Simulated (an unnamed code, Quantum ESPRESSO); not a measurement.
# Ag(100), 7 layers: vacuum level and surface dipole, part 4 of 6

How much energy does it take to lift an electron out of Ag(100), 7 layers, and how far do the settings matter?

Quantum ESPRESSO 7.5; plane-wave DFT, PBE, GBRV ultrasoft pseudopotentials; geometry and cross-check by the unnamed code with PAW datasets.

So far. Step 6 (Density by pp.x): The density integrates to 133.000 electrons, as the 133 of the input ask. Step 7 (Projected density of states): The atomic orbitals miss 0.0 % of the occupied states; for empty states the projections can miss much more.

### 8. SCF with pw.x: open boundaries by the effective screening medium

The effective screening medium with bc1 puts vacuum on both sides and removes the images along the normal. The slab must sit about z = 0, symmetry is kept, and the .esm1 file holds the planar potential.

Input file esm.in:

```
&control
  prefix = 'esm'
  outdir = './out'
  pseudo_dir = './pseudo'
  calculation = 'scf'
  tprnfor = .true.
/
&system
  ibrav = 0
  nat = 7
  ntyp = 1
  ecutwfc = 40
  ecutrho = 200
  occupations = 'smearing'
  smearing = 'mv'
  degauss = 0.02
  assume_isolated = 'esm'
  esm_bc = 'bc1'
/
&electrons
  conv_thr = 1e-07
  mixing_beta = 0.4
  electron_maxstep = 120
  mixing_mode = 'local-TF'
/
ATOMIC_SPECIES
  Ag  107.8682  ag_pbe_v1.4.uspp.F.UPF
CELL_PARAMETERS angstrom
  2.89206673510000 0.00000000000000 0.00000000000000
  0.00000000000000 2.89206673510000 0.00000000000000
  0.00000000000000 0.00000000000000 28.27000000000000
ATOMIC_POSITIONS crystal
  Ag  -0.000000000000 0.000000000000 -0.221172399058
  Ag  0.500000000000 0.500000000000 -0.147434422149
  Ag  0.000000000000 0.000000000000 -0.072338167922
  Ag  0.500000000000 0.500000000000 -0.000000000222
  Ag  0.000000000000 0.000000000000 0.072338167478
  Ag  0.500000000000 0.500000000000 0.147434421899
  Ag  -0.000000000000 0.000000000000 0.221172399058
K_POINTS automatic
  8 8 1 0 0 0
```

The run is started by

```sh
OMP_NUM_THREADS=1 mpirun -n 4 pw.x -nk 4 -in esm.in > esm.out
```

Log:

```text
[banner, memory and clock lines left out]
Program PWSCF v.7.5 starts
[citation notice left out]

[...]
Message from routine setup:
[...]
bravais-lattice index     =            0
     lattice parameter (alat)  =       5.4652  a.u.
     unit-cell volume          =    1595.6551 (a.u.)^3
     number of atoms/cell      =            7
     number of atomic types    =            1
     number of electrons       =       133.00
     number of Kohn-Sham states=           80
     kinetic-energy cutoff     =      40.0000  Ry
     charge density cutoff     =     200.0000  Ry
     scf convergence threshold =      1.0E-07
     mixing beta               =       0.4000
     number of iterations used =            8  local-TF  mixing
     Exchange-correlation=  SLA  PW   PBX  PBC
                           (   1   4   3   4   0   0   0)

     Effective Screening Medium Method
     Boundary Conditions: Vacuum-Slab-Vacuum
     total charge in unit cell        =   0.0000
     grid points for fit at edges     =        4

[...]
PseudoPot. # 1 for Ag read from file:
     ./pseudo/ag_pbe_v1.4.uspp.F.UPF
     Pseudo is Ultrasoft + core correction, Zval = 19.0
     Generated by new atomic code, or converted to UPF format
     Using radial grid of  887 points,  6 beta functions with:
                l(1) =   0
                l(2) =   0
                l(3) =   1
                l(4) =   1
                l(5) =   2
                l(6) =   2
     Q(r) pseudized with  6 coefficients,  rinner =    1.300   1.300   1.300
                                                       1.300   1.300

     atomic species   valence    mass     pseudopotential
     Ag               19.00   107.86820     Ag( 1.00)

     16 Sym. Ops., with inversion, found

[...]
number of k points=    15  Marzari-Vanderbilt smearing, width (Ry)=  0.0200
[...]
Dense  grid:    76393 G-vectors     FFT dimensions: (  25,  25, 243)

     Smooth grid:    54399 G-vectors     FFT dimensions: (  24,  24, 216)

     Initial potential from superposition of free atoms

     starting charge     129.4997, renormalised to     133.0000

     negative rho (up, down):  3.302E-03 0.000E+00
     Starting wfcs are   91 randomized atomic wfcs

     Self-consistent Calculation

     iteration #  1     ecut=    40.00 Ry     beta= 0.40
     Davidson diagonalization with overlap
     c_bands:  4 eigenvalues not converged
     c_bands:  1 eigenvalues not converged
     ethr =  1.00E-02,  avg # of iterations = 11.9

     negative rho (up, down):  3.158E-02 0.000E+00

     total energy              =   -2069.40257363 Ry
     estimated scf accuracy    <       8.75917418 Ry

     iteration #  2     ecut=    40.00 Ry     beta= 0.40
[...]
negative rho (up, down):  5.871E-02 0.000E+00

[...]
total energy              =   -2068.63021596 Ry
     estimated scf accuracy    <       2.74004422 Ry

     iteration #  3     ecut=    40.00 Ry     beta= 0.40
[...]
negative rho (up, down):  5.534E-02 0.000E+00

[...]
total energy              =   -2069.12375803 Ry
     estimated scf accuracy    <       0.07702902 Ry

     iteration #  4     ecut=    40.00 Ry     beta= 0.40
[...]
c_bands:  2 eigenvalues not converged
     c_bands:  3 eigenvalues not converged
     c_bands:  1 eigenvalues not converged
[...]
negative rho (up, down):  4.392E-02 0.000E+00

[...]
total energy              =   -2069.24413287 Ry
     estimated scf accuracy    <       0.06879660 Ry

     iteration #  5     ecut=    40.00 Ry     beta= 0.40
[...]
negative rho (up, down):  3.920E-02 0.000E+00

[...]
total energy              =   -2069.28164474 Ry
     estimated scf accuracy    <       0.03896958 Ry

     iteration #  6     ecut=    40.00 Ry     beta= 0.40
[...]
negative rho (up, down):  3.928E-02 0.000E+00

[...]
total energy              =   -2069.26558963 Ry
     estimated scf accuracy    <       0.04735790 Ry

[...]
iteration # 18     ecut=    40.00 Ry     beta= 0.40
[...]
negative rho (up, down):  2.728E-03 0.000E+00

[...]
total energy              =   -2069.28102766 Ry
     estimated scf accuracy    <       0.00000489 Ry

     iteration # 19     ecut=    40.00 Ry     beta= 0.40
[...]
negative rho (up, down):  2.657E-03 0.000E+00

[...]
total energy              =   -2069.28116779 Ry
     estimated scf accuracy    <       0.00000225 Ry

     iteration # 20     ecut=    40.00 Ry     beta= 0.40
[...]
negative rho (up, down):  2.632E-03 0.000E+00

[...]
total energy              =   -2069.28122959 Ry
     estimated scf accuracy    <       0.00000014 Ry

     iteration # 21     ecut=    40.00 Ry     beta= 0.40
[...]
negative rho (up, down):  2.636E-03 0.000E+00

[...]
End of self-consistent calculation

          k = 0.0000 0.0000 0.0000 (  6907 PWs)   bands (ev):

   -96.2992 -96.2992 -96.2597 -96.2407 -96.2374 -96.0215 -96.0215 -59.7953
   -59.7811 -59.7559 -59.7387 -59.7387 -59.7384 -59.7384 -59.7007 -59.6998
   -59.6998 -59.6694 -59.6694 -59.6645 -59.6551 -59.6551 -59.4837 -59.4835
   -59.4639 -59.4639 -59.4638 -59.4638 -11.7898 -11.2512 -10.6151 -10.5504
   -10.4494 -10.3510 -10.2686 -10.0591 -10.0322  -9.9671  -9.7387  -9.4501
    -9.2953  -9.1466  -8.9408  -8.9408  -8.7131  -8.7131  -8.4356  -8.4356
    -8.3330  -8.3115  -8.1360  -8.0284  -8.0284  -7.9832  -7.9600  -7.8600
    -7.7486  -7.6237  -7.6237  -7.5628  -7.3903  -7.3540  -7.3540  -7.3246
    -7.2886  -7.1333  -7.1333  -6.8531  -5.2814  -3.8230  -3.0251  -0.8548
    -0.3023   0.5090   1.8553   2.7210   4.2865   4.7612   6.9872   7.4922

          k = 0.0000 0.1250 0.0000 (  6851 PWs)   bands (ev):

   -96.2983 -96.2983 -96.2584 -96.2400 -96.2370 -96.0207 -96.0207 -59.7908
   -59.7800 -59.7609 -59.7524 -59.7476 -59.7372 -59.7371 -59.7181 -59.6976
   -59.6945 -59.6827 -59.6686 -59.6648 -59.6624 -59.6555 -59.4827 -59.4826
   -59.4756 -59.4756 -59.4629 -59.4629 -11.4803 -10.9779 -10.4393 -10.3916
   -10.2647 -10.2450 -10.0639  -9.9871  -9.8685  -9.7923  -9.5284  -9.3241
    -9.2046  -9.0443  -8.9885  -8.8816  -8.8093  -8.7509  -8.7051  -8.5006
    -8.4953  -8.2722  -8.2091  -8.1049  -8.0895  -8.0718  -8.0220  -7.9686
    -7.8052  -7.7310  -7.6975  -7.6452  -7.5578  -7.4785  -7.4187  -7.3730
    -7.2907  -7.2337  -7.1478  -6.2304  -4.7331  -3.2904  -2.3582  -0.5732
    -0.0034   0.7701   2.1304   2.8735   4.4183   4.7868   4.9017   5.3633

[...]
the Fermi energy is    -4.3789 ev

!    total energy              =   -2069.28125091 Ry
     estimated scf accuracy    <       0.00000001 Ry
     smearing contrib. (-TS)   =       0.00237279 Ry
     internal energy E=F+TS    =   -2069.28362370 Ry

     The total energy is F=E-TS. E is the sum of the following terms:
     one-electron contribution =   66913.78320762 Ry
     hartree contribution      =  -33494.06473021 Ry
     xc contribution           =    -202.78853116 Ry
     ewald contribution        =  -35286.21356996 Ry

     convergence has been achieved in  21 iterations

     negative rho (up, down):  2.636E-03 0.000E+00

     Forces acting on atoms (cartesian axes, Ry/au):

     atom    1 type  1   force =     0.00000000    0.00000000   -0.00124322
     atom    2 type  1   force =     0.00000000    0.00000000   -0.00040325
     atom    3 type  1   force =     0.00000000    0.00000000   -0.00724796
     atom    4 type  1   force =     0.00000000    0.00000000    0.00000000
     atom    5 type  1   force =     0.00000000    0.00000000    0.00724796
     atom    6 type  1   force =     0.00000000    0.00000000    0.00040325
     atom    7 type  1   force =     0.00000000    0.00000000    0.00124322

     Total force =     0.010415     Total SCF correction =     0.000813

[...]
```

This step gave:

- Fermi energy: -4.379 eV
- vacuum line at the lower end of the cell, over the Fermi level: 4.379 eV
- vacuum line at the upper end of the cell, over the Fermi level: 4.379 eV

The potential energy, planar mean oscillates, so the rows of the table below give means over windows of 2.1 Å about each position, cut where the curve ends. Its maxima inside the range that stand out by 2 % of the span (Å: eV): -5.2: -0.437, -3.1: -0.197, -1.1: -0.714, 1.1: -0.714, 3.1: -0.197, 5.2: -0.437. Its minima: -6.3: -18.9, -4.2: -19.2, -2.1: -18.9, 0.0: -19.1, 2.1: -18.9, 4.2: -19.2, 6.3: -18.9.

Electrostatic potential energy of an electron; zero at the Fermi level. Potential energy, planar mean against z; means over each step:

```
 z (Å)  potential energy, planar mean (eV)
-13.03                                4.38
-10.93                                4.38
 -8.83                                4.23
 -6.73                               -7.01
 -4.63                               -8.56
 -2.53                               -8.36
 -0.43                               -8.70
  1.67                               -8.63
  3.77                               -8.43
  5.87                               -8.42
  7.97                                2.99
 10.07                                4.37
 12.17                                4.38
```

The vacuum levels are read from the outermost 0.7 Å of the cell on either side.

The run needed 21 iterations to bring the estimated error under 1e-07 Ry; the largest force on any atom, held or free, is 0.19 eV/Å.

The upper level is 4.379 eV against 4.377 eV from the periodic run.

### 9. Ground state: PBEsol, GBRV ultrasoft

Next, another level on the same atoms.

Level of this step: plane-wave DFT, PBEsol, GBRV ultrasoft pseudopotentials (Quantum ESPRESSO 7.5).

Input file gbrv-pbesol.in:

```
&control
  prefix = 'gbrv-pbesol'
  outdir = './out'
  pseudo_dir = './pseudo'
  calculation = 'scf'
  tprnfor = .true.
/
&system
  ibrav = 0
  nat = 7
  ntyp = 1
  ecutwfc = 40
  ecutrho = 200
  occupations = 'smearing'
  smearing = 'mv'
  degauss = 0.02
/
&electrons
  conv_thr = 1e-07
  mixing_beta = 0.4
  electron_maxstep = 120
  mixing_mode = 'local-TF'
/
ATOMIC_SPECIES
  Ag  107.8682  ag_pbesol_v1.4.uspp.F.UPF
CELL_PARAMETERS angstrom
  2.89206673510000 0.00000000000000 0.00000000000000
  0.00000000000000 2.89206673510000 0.00000000000000
  0.00000000000000 0.00000000000000 28.27000000000000
ATOMIC_POSITIONS crystal
  Ag  -0.000000000000 0.000000000000 0.278827601165
  Ag  0.500000000000 0.500000000000 0.352565578073
  Ag  0.000000000000 0.000000000000 0.427661832300
  Ag  0.500000000000 0.500000000000 0.500000000000
  Ag  0.000000000000 0.000000000000 0.572338167700
  Ag  0.500000000000 0.500000000000 0.647434422121
  Ag  -0.000000000000 0.000000000000 0.721172399280
K_POINTS automatic
  8 8 1 0 0 0
```

The run is started by

```sh
OMP_NUM_THREADS=1 mpirun -n 4 pw.x -nk 4 -in gbrv-pbesol.in > gbrv-pbesol.out
```

Log:

```text
[banner, memory and clock lines left out]
Program PWSCF v.7.5 starts
[citation notice left out]

[...]
Message from routine setup:
[...]
bravais-lattice index     =            0
     lattice parameter (alat)  =       5.4652  a.u.
     unit-cell volume          =    1595.6551 (a.u.)^3
     number of atoms/cell      =            7
     number of atomic types    =            1
     number of electrons       =       133.00
     number of Kohn-Sham states=           80
     kinetic-energy cutoff     =      40.0000  Ry
     charge density cutoff     =     200.0000  Ry
     scf convergence threshold =      1.0E-07
     mixing beta               =       0.4000
     number of iterations used =            8  local-TF  mixing
     Exchange-correlation= SLA  PW   PSX  PSC
                           (   1   4  10   8   0   0   0)

[...]
PseudoPot. # 1 for Ag read from file:
     ./pseudo/ag_pbesol_v1.4.uspp.F.UPF
     Pseudo is Ultrasoft + core correction, Zval = 19.0
     Generated by new atomic code, or converted to UPF format
     Using radial grid of  887 points,  6 beta functions with:
                l(1) =   0
                l(2) =   0
                l(3) =   1
                l(4) =   1
                l(5) =   2
                l(6) =   2
     Q(r) pseudized with  6 coefficients,  rinner =    1.300   1.300   1.300
                                                       1.300   1.300

     atomic species   valence    mass     pseudopotential
     Ag               19.00   107.86820     Ag( 1.00)

     16 Sym. Ops., with inversion, found

[...]
number of k points=    15  Marzari-Vanderbilt smearing, width (Ry)=  0.0200
[...]
Dense  grid:    76393 G-vectors     FFT dimensions: (  25,  25, 243)

     Smooth grid:    54399 G-vectors     FFT dimensions: (  24,  24, 216)

     Initial potential from superposition of free atoms

     starting charge     129.4997, renormalised to     133.0000

     negative rho (up, down):  3.289E-03 0.000E+00
     Starting wfcs are   91 randomized atomic wfcs

     Self-consistent Calculation

     iteration #  1     ecut=    40.00 Ry     beta= 0.40
     Davidson diagonalization with overlap
     ethr =  1.00E-02,  avg # of iterations =  5.9

     negative rho (up, down):  3.432E-02 0.000E+00

     total energy              =   -2068.75939866 Ry
     estimated scf accuracy    <      11.93680339 Ry

     iteration #  2     ecut=    40.00 Ry     beta= 0.40
[...]
negative rho (up, down):  5.127E-02 0.000E+00

[...]
total energy              =   -2068.43588721 Ry
     estimated scf accuracy    <       2.27212478 Ry

     iteration #  3     ecut=    40.00 Ry     beta= 0.40
[...]
negative rho (up, down):  4.917E-02 0.000E+00

[...]
total energy              =   -2068.75586528 Ry
     estimated scf accuracy    <       0.04138580 Ry

     iteration #  4     ecut=    40.00 Ry     beta= 0.40
[...]
negative rho (up, down):  4.359E-02 0.000E+00

[...]
total energy              =   -2068.75435968 Ry
     estimated scf accuracy    <       0.01541797 Ry

     iteration #  5     ecut=    40.00 Ry     beta= 0.40
[...]
negative rho (up, down):  4.220E-02 0.000E+00

[...]
total energy              =   -2068.75474640 Ry
     estimated scf accuracy    <       0.00597992 Ry

     iteration #  6     ecut=    40.00 Ry     beta= 0.40
[...]
negative rho (up, down):  3.781E-02 0.000E+00

[...]
total energy              =   -2068.75403298 Ry
     estimated scf accuracy    <       0.00573616 Ry

[...]
iteration # 10     ecut=    40.00 Ry     beta= 0.40
[...]
negative rho (up, down):  2.779E-03 0.000E+00

[...]
total energy              =   -2068.75065415 Ry
     estimated scf accuracy    <       0.00025778 Ry

     iteration # 11     ecut=    40.00 Ry     beta= 0.40
[...]
negative rho (up, down):  2.816E-03 0.000E+00

[...]
total energy              =   -2068.75068111 Ry
     estimated scf accuracy    <       0.00000408 Ry

     iteration # 12     ecut=    40.00 Ry     beta= 0.40
[...]
negative rho (up, down):  2.639E-03 0.000E+00

[...]
total energy              =   -2068.75068121 Ry
     estimated scf accuracy    <       0.00000137 Ry

     iteration # 13     ecut=    40.00 Ry     beta= 0.40
[...]
negative rho (up, down):  2.659E-03 0.000E+00

[...]
End of self-consistent calculation

          k = 0.0000 0.0000 0.0000 (  6907 PWs)   bands (ev):

   -85.3483 -85.3483 -85.3111 -85.2904 -85.2873 -85.0748 -85.0748 -48.8692
   -48.8540 -48.8295 -48.8113 -48.8113 -48.8110 -48.8110 -48.7745 -48.7745
   -48.7737 -48.7425 -48.7425 -48.7379 -48.7287 -48.7287 -48.5620 -48.5618
   -48.5418 -48.5418 -48.5417 -48.5417  -1.0219  -0.4813   0.1700   0.2877
     0.4015   0.4869   0.5838   0.7934   0.7964   0.8411   1.1156   1.4051
     1.5632   1.7158   1.9247   1.9247   2.1547   2.1547   2.4326   2.4326
     2.5297   2.5587   2.7395   2.8423   2.8423   2.8502   2.9179   3.0198
     3.1310   3.2498   3.2498   3.3176   3.4888   3.5239   3.5239   3.5549
     3.5933   3.7477   3.7477   3.9519   5.5213   6.9945   7.7792  10.0889
    10.6451  11.4574  12.8037  13.5808  15.1793  15.6322  17.8685  18.3628

          k = 0.0000 0.1250 0.0000 (  6851 PWs)   bands (ev):

   -85.3474 -85.3474 -85.3099 -85.2896 -85.2869 -85.0740 -85.0740 -48.8647
   -48.8530 -48.8344 -48.8251 -48.8206 -48.8097 -48.8097 -48.7925 -48.7723
   -48.7677 -48.7558 -48.7417 -48.7385 -48.7357 -48.7291 -48.5610 -48.5610
   -48.5536 -48.5536 -48.5408 -48.5408  -0.7117  -0.2056   0.3763   0.4263
     0.5854   0.5992   0.7845   0.8533   0.9548   1.0502   1.3142   1.5276
     1.6524   1.8177   1.8756   1.9845   2.0571   2.1103   2.1631   2.3599
     2.3734   2.5949   2.6622   2.7575   2.7838   2.7911   2.8548   2.9076
     3.0714   3.1463   3.1681   3.2183   3.3195   3.3978   3.4603   3.5070
     3.5597   3.6472   3.7334   4.5901   6.0800   7.5331   8.4567  10.3699
    10.9410  11.7158  13.0759  13.7257  15.2712  15.6094  15.7441  16.1697

[...]
the Fermi energy is     6.4296 ev

!    total energy              =   -2068.75068152 Ry
     estimated scf accuracy    <       0.00000009 Ry
     smearing contrib. (-TS)   =       0.00227397 Ry
     internal energy E=F+TS    =   -2068.75295549 Ry

     The total energy is F=E-TS. E is the sum of the following terms:
     one-electron contribution =  -16697.96163274 Ry
     hartree contribution      =    8364.21524625 Ry
     xc contribution           =    -200.68134868 Ry
     ewald contribution        =    6465.67477968 Ry

     convergence has been achieved in  13 iterations

     negative rho (up, down):  2.659E-03 0.000E+00

     Forces acting on atoms (cartesian axes, Ry/au):

     atom    1 type  1   force =     0.00000000    0.00000000    0.01295208
     atom    2 type  1   force =     0.00000000    0.00000000   -0.00089376
     atom    3 type  1   force =     0.00000000    0.00000000   -0.00617678
     atom    4 type  1   force =     0.00000000    0.00000000    0.00000000
     atom    5 type  1   force =     0.00000000    0.00000000    0.00617678
     atom    6 type  1   force =     0.00000000    0.00000000    0.00089376
     atom    7 type  1   force =     0.00000000    0.00000000   -0.01295208

     Total force =     0.020333     Total SCF correction =     0.001476

[...]
```

Read from the output:

* free energy: -28146.7869 eV
* Fermi energy: 6.430 eV

### 10. Potential by pp.x

Input file gbrv-pbesol.pot.in:

```
&inputpp
  prefix = 'gbrv-pbesol'
  outdir = './out'
  filplot = 'gbrv-pbesol.pot.dat'
  plot_num = 11
/
```

The run is started by

```sh
OMP_NUM_THREADS=1 mpirun -n 4 pp.x -in gbrv-pbesol.pot.in > gbrv-pbesol.pot.out
```

Read from the output:

| Quantity | Value |
| --- | --- |
| work function of the upper face | 4.503 eV |
| slope of the potential above | 3.38e-4 eV/Å |
| upper vacuum line continued to the top atoms, over the Fermi level | 4.501 eV |
| work function of the lower face | 4.503 eV |
| slope of the potential below | -2.52e-4 eV/Å |
| lower vacuum line continued to the bottom atoms, over the Fermi level | 4.502 eV |

The upper face goes from 4.377 eV (PBE, GBRV) to 4.503 eV, a change of +0.126 eV.

[end of part 4 of 6]

[Logs are printed without paths, hosts, clocks, repeated set-up lines and the standing remarks that a program may print on its own settings, such as how far it seeks lower states.]

[Hosts, paths, dates, database ids (printed as entryN), source tags and the programs' standing remarks are cut or masked in the printed files.]

[Maps of the electrostatic potential energy from the unnamed code leave out the sawtooth potential of an applied field or a dipole correction, so their vacuum need not be flat; planar profiles and work functions include it.]
